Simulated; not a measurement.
# GaSn (built on the sites of a database entry of AlSn): vibrational entropy S against temperature, fitted and tested on a withheld row

System: GaSn (built on the sites of a database entry of AlSn), 1 Ga and 1 Sn in the cell, space group P-6m2. Cell as run: a = 4.082, b = 4.082, c = 3.359 Å, angles 90.0, 90.0, 120.0°, 2 atoms. From the study “GaSn (built on the sites of a database entry of AlSn): phonons and vibrational spectra”.

Method: DFT PBEsol, scalar-relativistic, plane waves, norm-conserving pseudopotentials. Settings shared by all rows: cutoff 1088.46 eV, 10×10×12 k-mesh, 2×2×4 q-mesh, Methfessel-Paxton occupations, smearing width 0.15 eV. The q mesh stands for a supercell only 8.2 Å across, so branches between the solved wavevectors are rough. The phonon runs are without spin polarisation, although the cell has an odd electron count. Spin-orbit coupling is left out, which can matter for the heavy elements here. The starting cell was built on a prototype and not taken from a measurement, so the phase need not exist. These are harmonic frequencies at zero temperature: anharmonic shifts, linewidths and thermal expansion are left out.

Harmonic thermodynamic functions per atom, from the density of states. Interpolated from a 2×2×4 q mesh, rough between the solved points.

Results; the value marked ? is withheld:

```tsv
temperature (K)	vibrational entropy S (J/mol-atom/K)
0	0.00
50	12.82
100	25.46
200	41.25
300	51.06
400	?
500	63.65
600	68.17
700	72.00
800	75.32
900	78.25
1000	80.87
```

**Question.** Fit the rows given and predict the vibrational entropy S at temperature = 400 K.

**Law.** At high temperature the harmonic entropy is S = 3R [ln(T/θ₀) + 1] + b/T², with kθ₀ the geometric mean of ħω, so S − 3R ln T is a straight line in 1/T² (3R = 24.943 J/(mol K), T in K). Only rows from 300 K up are used. In symbols, S − 3R ln T = c0 + c1 (10⁴/T²), with vibrational entropy S in J/mol-atom/K.

**Fit.** Least squares on 7 rows: the means are 0.0338953 for 10⁴/T² and -91.3782 for S − 3R ln T; the sums about the means are Sxx = 0.00758787 and Sxy = 0.0164236. So c1 = Sxy/Sxx = 2.1645 and c0 = -91.3782 − c1 × 0.0338953 = -91.4516.

```tsv
temperature (K)	10⁴/T²	S − 3R ln T	computed	fit	computed − fit
300	0.11111	-91.2117	51.06	51.061	-0.001
500	0.04	-91.3635	63.65	63.648	0.002
600	0.027778	-91.3912	68.17	68.170	0.000
700	0.020408	-91.4062	72.00	71.999	0.001
800	0.015625	-91.4169	75.32	75.319	0.001
900	0.012346	-91.4249	78.25	78.250	0.000
1000	0.01	-91.4329	80.87	80.873	-0.003
```

The intercept is 3R (1 − ln θ₀), so θ₀ = exp(1 − c0/3R) = 106 K, or 73.9 cm⁻¹.

**Prediction.** At temperature = 400 K, 10⁴/T² = 0.0625, the fit gives S − 3R ln T = -91.3163, so the law predicts 58.131 J/mol-atom/K. The computed value is 58.13 J/mol-atom/K, within one unit of its last digit of the prediction. The row lies between fitted rows, so this is an interpolation.

Cost of the run (DFPT phonons, PBEsol, GaSn, 2 atoms, k-mesh 10×10×12, cutoff 1088.5 eV, q-mesh 2×2×4): 5 min of wall time on 8 threads of Arm Neoverse V1, shared host.

[Logs are printed without paths, hosts, clocks, repeated set-up lines and the standing remarks that a program may print on its own settings, such as how far it seeks lower states.]

[Hosts, paths, dates, database ids (printed as entryN), source tags and the programs' standing remarks are cut or masked in the printed files.]
